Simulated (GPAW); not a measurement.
# Calculated records

```xyz
5
Lattice="2.553 0.000 0.000 1.276 2.211 0.000 0.000 0.000 24.462" Properties=species:S:1:pos:R:3 subject="Si/Cu(111): simulated STM images" method="GPAW, PAW setups; slab in vacuum (and 1 further level or step)" program="GPAW 26.7.0" settings_of_one_run="mode pw, cutoff 400 eV, PBE, k mesh (14, 14), fermi-dirac smearing, smearing width 0.1 eV, nbands 200, dipole on, probe 5.8 Å, height 3.5 Å, STM (-1.5, 2) V" cost="3 runs, 61 min in all on 1 thread of Arm Neoverse V1, shared host (the runs of this entry)" notes="The images are of Tersoff-Hamann type: an s-wave tip, no tip-sample forces, heights closer than in a microscope. The in-plane lattice was kept as typed, which isn’t the functional’s own and leaves some strain; spin-orbit coupling and temperature are left out." work_function_upper_and_lower_face="4.268 and 4.814 eV" dipole_along_the_normal="0.0170 e Å" corrugation_at_minus_1p5_v="0.0729 Å" corrugation_at_2_v="0.0808 Å"
Cu    0.000    0.000    8.000
Cu    1.276    0.737   10.084
Cu    2.553    1.473   12.196
Cu    0.000   -0.002   14.320
Si    1.276   -0.004   16.477
```

[Logs are printed without paths, hosts, clocks, repeated set-up lines and the standing remarks that a program may print on its own settings, such as how far it seeks lower states.]

[Hosts, paths, dates, database ids (printed as entryN), source tags and the programs' standing remarks are cut or masked in the printed files.]
